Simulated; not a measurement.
# ZrPbO3 (model cell, started as cubic perovskite with Zr in the octahedra): following an unstable mode, part 2 of 2

Which phase does ZrPbO3 (model cell, started as cubic perovskite with Zr in the octahedra) fall into along its unstable mode, and how much energy does it gain?

DFT LDA, scalar-relativistic, plane waves, PAW; PAW set soft_1.

So far, highest frequency on the path or at a solved wavevector (cm⁻¹): step 2 (response at finite wavevector) 858. Also lowest frequency on the path (cm⁻¹): step 2 -193.

### 4. The mode frozen in, largest atomic shift 0.45 Å

The atoms are moved along the unstable eigenvector, the largest shift by 0.45 Å, with the cell fixed.

Contents of input.yaml:

```yaml
crystal:
  lattice:
    - [0.0, -4.108431557, -4.108431557]
    - [0.0, -4.108431557, 4.108431557]
    - [-8.216863114, -4.108431557, 0.0]
  atoms:
    - { symbol: Pb, position: [0.75, 0.75, 0.5] }
    - { symbol: Pb, position: [0.25, 0.25, 0.5] }
    - { symbol: Pb, position: [0.5, 0.5, 0.0] }
    - { symbol: Pb, position: [0.0, 0.0, 0.0] }
    - { symbol: Zr, position: [0.375, 0.875, 0.25] }
    - { symbol: Zr, position: [0.875, 0.375, 0.25] }
    - { symbol: Zr, position: [0.125, 0.625, 0.75] }
    - { symbol: Zr, position: [0.625, 0.125, 0.75] }
    - { symbol: O, position: [0.5702345751, 0.5702345751, 0.25] }
    - { symbol: O, position: [0.1797654249, 0.1797654249, 0.25] }
    - { symbol: O, position: [0.4297654249, 0.4297654249, 0.75] }
    - { symbol: O, position: [0.8202345751, 0.8202345751, 0.75] }
    - { symbol: O, position: [0.6797654249, 0.0702345751, 0.25] }
    - { symbol: O, position: [0.0702345751, 0.6797654249, 0.25] }
    - { symbol: O, position: [0.3202345751, 0.9297654249, 0.75] }
    - { symbol: O, position: [0.9297654249, 0.3202345751, 0.75] }
    - { symbol: O, position: [0.25, 0.75, 0.5] }
    - { symbol: O, position: [0.75, 0.25, 0.5] }
    - { symbol: O, position: [0.0, 0.5, 0.0] }
    - { symbol: O, position: [0.5, 0.0, 0.0] }
kpoints:
  mp_grid: { grid: [6, 6, 6] }
hamiltonian:
  xc: lda
  pseudopotentials: { kind: paw, paw: { folder: soft_1 }, xc_functional: pbe }
scf:
  occupations: { method: gaussian, width: 0.02 }
output:
  forces: true
  stress: true
  eigenvalues: true
```

On the command line:

```
$ dft run input.yaml --threads 4 --pin off --max-ram 16384MiB --backend cpu --events-out ev --progress --plain --runs-dir out
```

Numbers of over 12 decimals in the logs are rounded to 6 here.

The program printed:

```text
[...]
Crystal: 20 atoms, lattice volume = 277.388 Å³
Basis set: ecut = 420 eV, 5419 PW (Γ)
Bands: 108, of which v1, the nominal top of the filled ones, is band 88 counted from 1 (87 counted from 0)
Symmetry: 16 space group operations
[...]
k-points: 30 of 216
[...]
k-point 0: bands = [... 84 lower, 9.2761, 9.2761, 9.4107, 10.2594, 13.3263, 13.3263, 13.6037, 13.6348, ... 10 higher]
  k-point 1: bands = [... 84 lower, 9.3342, 9.3342, 9.4403, 10.1367, 13.4614, 13.4614, 13.6049, 13.6335, ... 10 higher]
  k-point 2: bands = [... 84 lower, 9.4677, 9.4677, 9.5093, 9.8762, 13.6079, 13.6305, 13.8017, 13.8017, ... 10 higher]
  k-point 29: bands = [... 84 lower, 9.5106, 9.5859, 9.8280, 9.9127, 12.3896, 12.6837, 13.4396, 13.5028, ... 10 higher]
[key lines of the parts left out:]
SCF converged after 8 iterations
Free energy (F): -69409.742714 eV
Fermi energy:    11.258150 eV
P = ⅓ Tr σ = -2.8310 GPa (-28.310 kbar)
```

Wall time 18 s (4 threads of Arm Neoverse V1, shared host); peak memory 1.3 GiB.

This step gave:

```
pressure                         : -2.831 GPa
gap on the k-mesh                : 1.998 eV
energy from the undistorted cell : -35.63 meV/atom
```

The energy, extrapolated to zero smearing, is -35.63 meV/atom against the undistorted cell.

The run ends at a pressure of -2.83 GPa, with forces up to 0.072 eV/Å.

### 5. Energy along the mode, all amplitudes (two of the runs are shown above)

An imaginary frequency means negative curvature, so the energy should fall and then rise again as anharmonic terms take over.

Numbers from this step:

```yaml
depth_at_the_lowest_point_sampled: 35.63 meV/atom
largest_atomic_shift_at_that_point: 0.45 Å
```

Table of energy from the parent by largest atomic shift:

```csv
largest atomic shift (Å),energy from the parent (meV/atom)
0.000,0
0.040,-0.676
0.080,-2.66
0.140,-7.75
0.220,-17.2
0.320,-29.3
0.450,-35.6
0.600,-10.6
```

Displacement at unit largest shift by atom:

```csv
atom,x (Å),y (Å),z (Å),size
Pb1,0.00,0.00,0.00,0.00
Pb2,0.00,0.00,0.00,0.00
Pb3,0.00,0.00,0.00,0.00
Pb4,0.00,0.00,0.00,0.00
Zr5,0.00,0.00,0.00,0.00
Zr6,0.00,0.00,0.00,0.00
Zr7,0.00,0.00,0.00,0.00
Zr8,0.00,0.00,0.00,0.00
O9,0.00,1.00,0.00,1.00
O10,0.00,-1.00,0.00,1.00
O11,0.00,-1.00,0.00,1.00
O12,0.00,1.00,0.00,1.00
O13,0.00,0.00,-1.00,1.00
O14,0.00,0.00,1.00,1.00
O15,0.00,0.00,1.00,1.00
O16,0.00,0.00,-1.00,1.00
O17,0.00,0.00,0.00,0.00
O18,0.00,0.00,0.00,0.00
O19,0.00,0.00,0.00,0.00
O20,0.00,0.00,0.00,0.00
```

The lowest of the steps tried is at 0.45 Å, 35.6 meV/atom below the parent; the bottom of the well need not coincide with a step.

### 6. Relaxing from the distorted cell

Starting from the lowest point found, all atoms and the cell are let go, so that strain and other modes of the same symmetry can join in.

input.yaml, as its differences from that of step 4:

```diff
@@ -32,3 +32,3 @@
 scf:
-  occupations: { method: gaussian, width: 0.02 }
+  occupations: { method: fixed }
 output:
@@ -37 +37,6 @@
   eigenvalues: true
+relax:
+  adjacent_minimum: "off"
+  f_tol: 0.002
+  max_steps: 120
+  cell: { stress_tol: 0.03 }
```

The program printed:

```text
[...]
Crystal: 20 atoms, lattice volume = 277.388 Å³
Basis set: ecut = 420 eV, 5419 PW (Γ)
Bands: 108, of which v1, the nominal top of the filled ones, is band 88 counted from 1 (87 counted from 0)
Symmetry: 16 space group operations
[...]
k-points: 30 of 216
[...]
SCF iter   1: F=—  HF=-69414.373638 eV  |F-HF|=—  |Δ(HF+E_count)|=         —  Δρ=5.32e-2  dr2=1.31e1  ethr=3.10e-3  ⟨swp⟩=4.9  Hψ=10126  notcnv=0  defer=496
[...]
SCF iter  10: F=-69409.742714 eV  HF=-69409.742714 eV  |F-HF|=6.50e-8  |Δ(HF+E_count)|=   4.33e-8  Δρ=5.56e-6  dr2=7.85e-8  ethr=5.68e-11  ⟨swp⟩=12.9  Hψ=18953  notcnv=0
SCF 1 converged in 10 iterations: F = -69409.742714 eV  dr2 = 7.85e-8
[...]
relax step   1: F+E_penalty+E_count = -69409.74271395 eV  Δ(F+E_penalty+E_count) = +0.000e0 eV  max|allowed force component| = 6.963e-2 eV/Å  Δτ_max = 0.0000 Å  P = -2.831 GPa  Ω = 277.388 Å³  (10 SCF iters, dr2 threshold 1.00e-7 eV, accepted)
Crystal: 20 atoms, lattice volume = 269.248 Å³
Basis set: ecut = 420 eV, 5283 PW (Γ)
[...]
iter 1 solved again at ethr=4.20e-5 eV; its pass at ethr=3.10e-3 eV (dr2=7.40e-2 eV) is discarded
[...]
SCF iter   7: F=-69409.864657 eV  HF=-69409.864657 eV  |F-HF|=3.32e-8  |Δ(HF+E_count)|=   1.21e-7  Δρ=5.10e-6  dr2=7.94e-8  ethr=1.14e-9  ⟨swp⟩=14.1  Hψ=19252  notcnv=0
SCF 2 converged in 7 iterations: F = -69409.864657 eV  dr2 = 7.94e-8
[...]
relax step   2: F+E_penalty+E_count = -69409.86465655 eV  Δ(F+E_penalty+E_count) = -1.219e-1 eV  max|allowed force component| = 2.829e-2 eV/Å  Δτ_max = 0.0243 Å  P = +2.058 GPa  Ω = 269.248 Å³  energy of the carried Pulay correction = +2.266e-2 eV  (7 SCF iters, dr2 threshold 2.00e-6 eV, accepted)
Crystal: 20 atoms, lattice volume = 271.768 Å³
Basis set: ecut = 420 eV, 5347 PW (Γ)
[...]
SCF iter   6: F=-69409.881283 eV  HF=-69409.881284 eV  |F-HF|=2.40e-8  |Δ(HF+E_count)|=   4.71e-7  Δρ=9.30e-6  dr2=2.03e-7  ethr=1.14e-9  ⟨swp⟩=12.6  Hψ=18131  notcnv=0
SCF 3 converged in 6 iterations: F = -69409.881283 eV  dr2 = 2.03e-7
relax step   3: F+E_penalty+E_count = -69409.88128349 eV  Δ(F+E_penalty+E_count) = -1.663e-2 eV  max|allowed force component| = 1.262e-2 eV/Å  Δτ_max = 0.0027 Å  P = +0.224 GPa  Ω = 271.768 Å³  energy of the carried Pulay correction = +1.557e-2 eV  (6 SCF iters, dr2 threshold 2.00e-6 eV, accepted)
[...]
relax step   4: F+E_penalty+E_count = -69409.88188898 eV  Δ(F+E_penalty+E_count) = -6.055e-4 eV  max|allowed force component| = 3.434e-3 eV/Å  Δτ_max = 0.0003 Å  P = -0.003 GPa  Ω = 272.044 Å³  energy of the carried Pulay correction = +1.480e-2 eV  (4 SCF iters, dr2 threshold 1.29e-6 eV, accepted)
[...]
relax step   5: F+E_penalty+E_count = -69409.88185970 eV  Δ(F+E_penalty+E_count) = +2.928e-5 eV  max|allowed force component| = 4.406e-3 eV/Å  Δτ_max = 0.0019 Å  P = +0.012 GPa  Ω = 272.054 Å³  energy of the carried Pulay correction = +1.477e-2 eV  (6 SCF iters, dr2 threshold 5.36e-9 eV, rejected (line search))
[...]
relax step   6: F+E_penalty+E_count = -69409.88190055 eV  Δ(F+E_penalty+E_count) = -1.157e-5 eV  max|allowed force component| = 9.475e-5 eV/Å  Δτ_max = 0.0006 Å  P = -0.001 GPa  Ω = 272.047 Å³  energy of the carried Pulay correction = +1.479e-2 eV  (8 SCF iters, accepted)
[...]
relax step   7: F+E_penalty+E_count = -69409.87066778 eV  Δ(F+E_penalty+E_count) = +1.123e-2 eV  max|allowed force component| = 3.795e-4 eV/Å  Δτ_max = 0.0000 Å  P = -0.079 GPa  Ω = 272.047 Å³  stress off target by 1.22e-1 GPa  SCF on the basis re-selected at this cell (its energy is not comparable with the rows above)  (7 SCF iters)
[...]
relax step   8: F+E_penalty+E_count = -69409.87116437 eV  Δ(F+E_penalty+E_count) = -4.966e-4 eV  max|allowed force component| = 4.305e-4 eV/Å  Δτ_max = 0.0010 Å  P = +0.002 GPa  Ω = 271.900 Å³  energy of the carried Pulay correction = +4.127e-4 eV  (5 SCF iters, dr2 threshold 3.70e-8 eV, accepted)
[...]
SCF iter   6: F=-69409.870538 eV  HF=-69409.870538 eV  |F-HF|=1.46e-11  |Δ(HF+E_count)|=  5.82e-11  Δρ=5.46e-8  dr2=6.61e-12  ethr=1.00e-12  ⟨swp⟩=3.9  Hψ=10571  notcnv=0
SCF 9 converged in 6 iterations: F = -69409.870538 eV  dr2 = 6.61e-12
relax step   9: F+E_penalty+E_count = -69409.87053821 eV  Δ(F+E_penalty+E_count) = +6.262e-4 eV  max|allowed force component| = 4.209e-4 eV/Å  Δτ_max = 0.0000 Å  P = +0.000 GPa  Ω = 271.900 Å³  stress off target by 3.03e-3 GPa  SCF on the basis re-selected at this cell (its energy is not comparable with the rows above)  (6 SCF iters)
[...]
SCF converged after 6 iterations
Free energy (F): -69409.870538 eV
[...]
Internal energy: -69409.870538 eV  (E = F + TS)
E sigma→0 (E₀):  -69409.870538 eV
Fermi energy:    10.548463 eV
[...]
--- Forces (eV/Å), atoms counted from 1 ---
  atom   1  Pb     0.00000000     0.00000000    -0.00000000
  atom   2  Pb    -0.00000000    -0.00000000     0.00000000
  atom   3  Pb     0.00000000    -0.00000000    -0.00000000
  atom   4  Pb     0.00000000    -0.00000000     0.00000000
  atom   5  Zr     0.00042090     0.00000000     0.00000000
  atom   6  Zr     0.00042090    -0.00000000    -0.00000000
  atom   7  Zr    -0.00042090     0.00000000     0.00000000
  atom   8  Zr    -0.00042090     0.00000000    -0.00000000
  atom   9  O     -0.00010382     0.00003574    -0.00000000
  atom  10  O     -0.00010382    -0.00003574     0.00000000
  atom  11  O      0.00010382    -0.00003574     0.00000000
  atom  12  O      0.00010382     0.00003574    -0.00000000
  atom  13  O     -0.00010382     0.00000000    -0.00003574
  atom  14  O     -0.00010382    -0.00000000     0.00003574
  atom  15  O      0.00010382    -0.00000000     0.00003574
  atom  16  O      0.00010382     0.00000000    -0.00003574
  atom  17  O      0.00000000     0.00000000     0.00000000
  atom  18  O     -0.00000000    -0.00000000    -0.00000000
  atom  19  O      0.00000000    -0.00000000    -0.00000000
  atom  20  O     -0.00000000     0.00000000    -0.00000000
  max |Σ_I F_I| component: 6.94e-18 eV/Å
--- Stress (GPa, compression-positive) ---
        0.003028       0.000000       0.000000
        0.000000      -0.001045       0.000000
        0.000000       0.000000      -0.001045
  P = ⅓ Tr σ = 0.0003 GPa (0.003 kbar)
--- Band table (eV; the first three rows and the last of 30) ---
  k-point 0: bands = [... 84 lower, 9.6176, 9.6176, 9.6819, 10.5485, 13.6443, 13.6443, 14.0262, 14.0460, ... 16 higher]
  k-point 1: bands = [... 84 lower, 9.6225, 9.6225, 9.7107, 10.4217, 13.7684, 13.7684, 14.0264, 14.0457, ... 16 higher]
  k-point 2: bands = [... 84 lower, 9.7242, 9.7242, 9.7778, 10.1499, 14.0270, 14.0451, 14.0853, 14.0853, ... 16 higher]
  k-point 29: bands = [... 84 lower, 9.7388, 9.9000, 10.1476, 10.2916, 12.6858, 12.9790, 13.7368, 13.8176, ... 16 higher]
--- Relaxed structure (7 steps of the walk, 6 accepted, 2 SCFs on fresh bases) ---
  F+E_penalty+E_count = -69409.87053821 eV   max|allowed force component| = 4.209e-4 eV/Å   (the final SCF, on the basis selected at the relaxed cell)
  cell:  # Å, volume = 271.8998 Å³
    - [0, -4.044520, -4.044520]
    - [0, -4.044520, 4.044520]
    - [-8.310837, -4.044520, 0]
  atoms:
    - { symbol: Pb, position: [0.750000, 0.750000, 0.500000] }
    - { symbol: Pb, position: [0.250000, 0.250000, 0.500000] }
    - { symbol: Pb, position: [0.500000, 0.500000, 0] }
    - { symbol: Pb, position: [0, 0, 0] }
    - { symbol: Zr, position: [0.374865, 0.874865, 0.250269] }
    - { symbol: Zr, position: [0.874865, 0.374865, 0.250269] }
    - { symbol: Zr, position: [0.125135, 0.625135, 0.749731] }
    - { symbol: Zr, position: [0.625135, 0.125135, 0.749731] }
    - { symbol: O, position: [0.567405, 0.567405, 0.250427] }
    - { symbol: O, position: [0.182169, 0.182169, 0.250427] }
    - { symbol: O, position: [0.432595, 0.432595, 0.749573] }
    - { symbol: O, position: [0.817831, 0.817831, 0.749573] }
    - { symbol: O, position: [0.682169, 0.067405, 0.250427] }
    - { symbol: O, position: [0.067405, 0.682169, 0.250427] }
    - { symbol: O, position: [0.317831, 0.932595, 0.749573] }
    - { symbol: O, position: [0.932595, 0.317831, 0.749573] }
    - { symbol: O, position: [0.25, 0.75, 0.500000] }
    - { symbol: O, position: [0.75, 0.25, 0.500000] }
    - { symbol: O, position: [0.0, 0.500000, 0] }
    - { symbol: O, position: [0.500000, 0.0, 0] }
```

Wall time 3.1 min (4 threads); peak memory 1.3 GiB; 12 min of CPU time.

Step by step:

```csv
step,energy less that of the first step (eV),largest force component (eV/Å),pressure (GPa),volume (Å³)
1,0.0000,0.0696,-2.83,277.39
2,-0.1219,0.0283,2.06,269.25
3,-0.1386,0.0126,0.22,271.77
4,-0.1392,0.0034,0.00,272.04
5,-0.1391,0.0044,0.01,272.05
6,-0.1392,0.0001,0.00,272.05
7*,-0.1280,0.0004,-0.08,272.05
8,-0.1284,0.0004,0.00,271.90
9*,-0.1278,0.0004,0.00,271.90
```

Relaxation steps marked * repeat the geometry before them on a plane-wave basis chosen anew for their cell, so energy and pressure can jump there. Relaxation step 5 was tried and not accepted.

The run keeps the 16 symmetry operations that it works with, so distortions that break them were not tested.

```csv
"conventional cell, symmetrised",before,after,change
a (Å),5.810,5.720,-1.6 %
b (Å),5.810,5.720,-1.6 %
c (Å),16.434,16.622,+1.1 %
volume (Å³/atom),13.87,13.59,-2.0 %
```

The atoms that moved most (Å, as changes of fractional coordinates times the final cell):

```csv
atom,dx,dy,dz,length
O12,0.004,0.021,0.000,0.021
O15,0.004,0.000,0.021,0.021
O13,-0.004,0.000,-0.021,0.021
O14,-0.004,0.000,0.021,0.021
O16,0.004,0.000,-0.021,0.021
O9,-0.004,0.021,0.000,0.021
O10,-0.004,-0.021,0.000,0.021
O11,0.004,-0.021,0.000,0.021
```

This step gave:

| Item | Value |
| --- | --- |
| pressure | 3.13e-4 GPa |
| gap on the k-mesh | 2.006 eV |
| volume per atom | 13.59 Å³ |

The distorted start has space group I4/mcm; the relaxation ends in I4/mcm.

### 7. The new phase in its own primitive cell

The relaxed structure is symmetrised, reduced to its primitive cell and relaxed tightly, as its phonons need.

Contents of input.yaml:

```yaml
crystal:
  lattice:
    - [-2.8599077895, 2.8599077895, 8.3108370721]
    - [2.8599077895, -2.8599077895, 8.3108370721]
    - [2.8599077895, 2.8599077895, -8.3108370721]
  atoms:
    - { symbol: Pb, position: [0.75, 0.25, 0.5] }
    - { symbol: Pb, position: [0.25, 0.75, 0.5] }
    - { symbol: Pb, position: [0.0, 0.5, 0.5] }
    - { symbol: Pb, position: [0.5, 0.0, 0.5] }
    - { symbol: Zr, position: [0.6251345879, 0.6251345879, 0.0] }
    - { symbol: Zr, position: [0.1251345879, 0.1251345879, 0.0] }
    - { symbol: Zr, position: [0.8748654121, 0.8748654121, 0.0] }
    - { symbol: Zr, position: [0.3748654121, 0.3748654121, 0.0] }
    - { symbol: O, position: [0.3178314606, 0.8178314606, 0.8852363804] }
    - { symbol: O, position: [0.9325950803, 0.4325950803, 0.1147636196] }
    - { symbol: O, position: [0.6821685394, 0.1821685394, 0.1147636196] }
    - { symbol: O, position: [0.0674049197, 0.5674049197, 0.8852363804] }
    - { symbol: O, position: [0.8178314606, 0.9325950803, 0.5] }
    - { symbol: O, position: [0.4325950803, 0.3178314606, 0.5] }
    - { symbol: O, position: [0.1821685394, 0.0674049197, 0.5] }
    - { symbol: O, position: [0.5674049197, 0.6821685394, 0.5] }
    - { symbol: O, position: [0.75, 0.75, 0.0] }
    - { symbol: O, position: [0.25, 0.25, 0.0] }
    - { symbol: O, position: [0.0, 0.0, 0.0] }
    - { symbol: O, position: [0.5, 0.5, 0.0] }
kpoints:
  mp_grid: { grid: [8, 8, 8] }
hamiltonian:
  xc: lda
  pseudopotentials: { kind: paw, paw: { folder: soft_1 }, xc_functional: pbe }
scf:
  occupations: { method: fixed }
output:
  forces: true
  stress: true
  eigenvalues: true
relax:
  adjacent_minimum: "off"
  f_tol: 0.001
  max_steps: 60
  cell: { stress_tol: 0.01 }
```

The program printed:

```text
[...]
- { symbol: O, position: [0.817831, 0.932595080275, 0.5] }
    - { symbol: O, position: [0.432595, 0.317831, 0.5] }
    - { symbol: O, position: [0.182169, 0.067405, 0.5] }
    - { symbol: O, position: [0.567404919725, 0.682169, 0.5] }
    - { symbol: O, position: [0.750000, 0.750000, 0.0] }
    - { symbol: O, position: [0.250000, 0.250000, 0.0] }
    - { symbol: O, position: [0.0, 0.0, 0.0] }
    - { symbol: O, position: [0.500000, 0.500000, 0.0] }
[key lines of the parts left out:]
SCF converged after 7 iterations
Free energy (F): -69409.870572 eV
Fermi energy:    10.548465 eV
P = ⅓ Tr σ = 0.0002 GPa (0.002 kbar)
```

Run time: 89 s. Hardware: 4 threads; peak memory 1.7 GiB.

Little changed from the start: no atom moved by 0.005 Å and no cell edge by 0.1 %.

This step gave:

- pressure: 1.60e-4 GPa
- direct gap on mesh: 2.182 eV

The largest force component left is 0.42 meV/Å and the pressure is 0.000 GPa, within the tolerances set. The cell now holds 13.59 Å³/atom.

### 8. The phases reached

The phases reached along the modes that were followed are set side by side.

Energies are those of the first relaxation, on the mesh of the frozen mode; space group, volume and gap are those of the last relaxation. Phases, by row:

```csv
mode frozen in,space group,energy from parent (meV/atom),volume (Å³/atom),gap on mesh (eV),lowest zone-centre optical mode (cm⁻¹),largest shift (Å)
parent,Pm-3m,0,13.87,2.365,–,–
"q = (-0.5, -0.5, -0.5), 193i cm⁻¹",I4/mcm,-44.5,13.59,2.013,-100.6,0.47
"q = (-0.5, -0.5, -0.5), 193i cm⁻¹",R-3c,-50.6,13.61,2.695,–,0.399
"q = (-0.5, -0.5, -0.5), 193i cm⁻¹",Imma,-54.31,13.6,2.014,–,0.466
"q = (0.25, -0.5, -0.5), 190i cm⁻¹",I4/mcm,-42.02,13.59,2.006,–,0.464
```

### 9. Summary of results

* unstable mode of the parent: q = (0.25, -0.5, -0.5), 190i cm⁻¹
* depth at the lowest point sampled: 35.6 meV/atom
* largest atomic shift at that point: 0.45 Å
* space group reached (within 0.01 Å): I4/mcm
* energy gained over the parent (first relaxation, on the mesh of the frozen mode): 42.0 meV/atom
* volume per atom, phase reached: 13.6 Å³
* gap on the k-mesh, phase reached: 2.01 eV

Along this mode the structure falls into I4/mcm, 42.0 meV/atom below the parent. At the parent's cell the well is 35.63 meV/atom deep on the steps tried, with its lowest point at a shift of 0.45 Å. Relaxing atoms and cell changes the gain by +6.39 meV/atom against the lowest step (energies at zero smearing). The modes of the phase reached were not computed on this path. Of the 4 patterns followed to their end from this parent, this one ends 12.3 meV/atom above the lowest, Imma. Each path keeps the symmetry of its pattern, so a lower phase may lie along a pattern not tried. Spin-orbit coupling is left out, which can matter for the heavy elements here. The PAW files were made for PBE and serve the other functionals too. The starting cell was built on a prototype and not taken from a measurement, so the phase need not exist.

[Logs are printed without paths, hosts, clocks, repeated set-up lines and the standing remarks that a program may print on its own settings, such as how far it seeks lower states.]

[Hosts, paths, dates, database ids (printed as entryN), source tags and the programs' standing remarks are cut or masked in the printed files.]
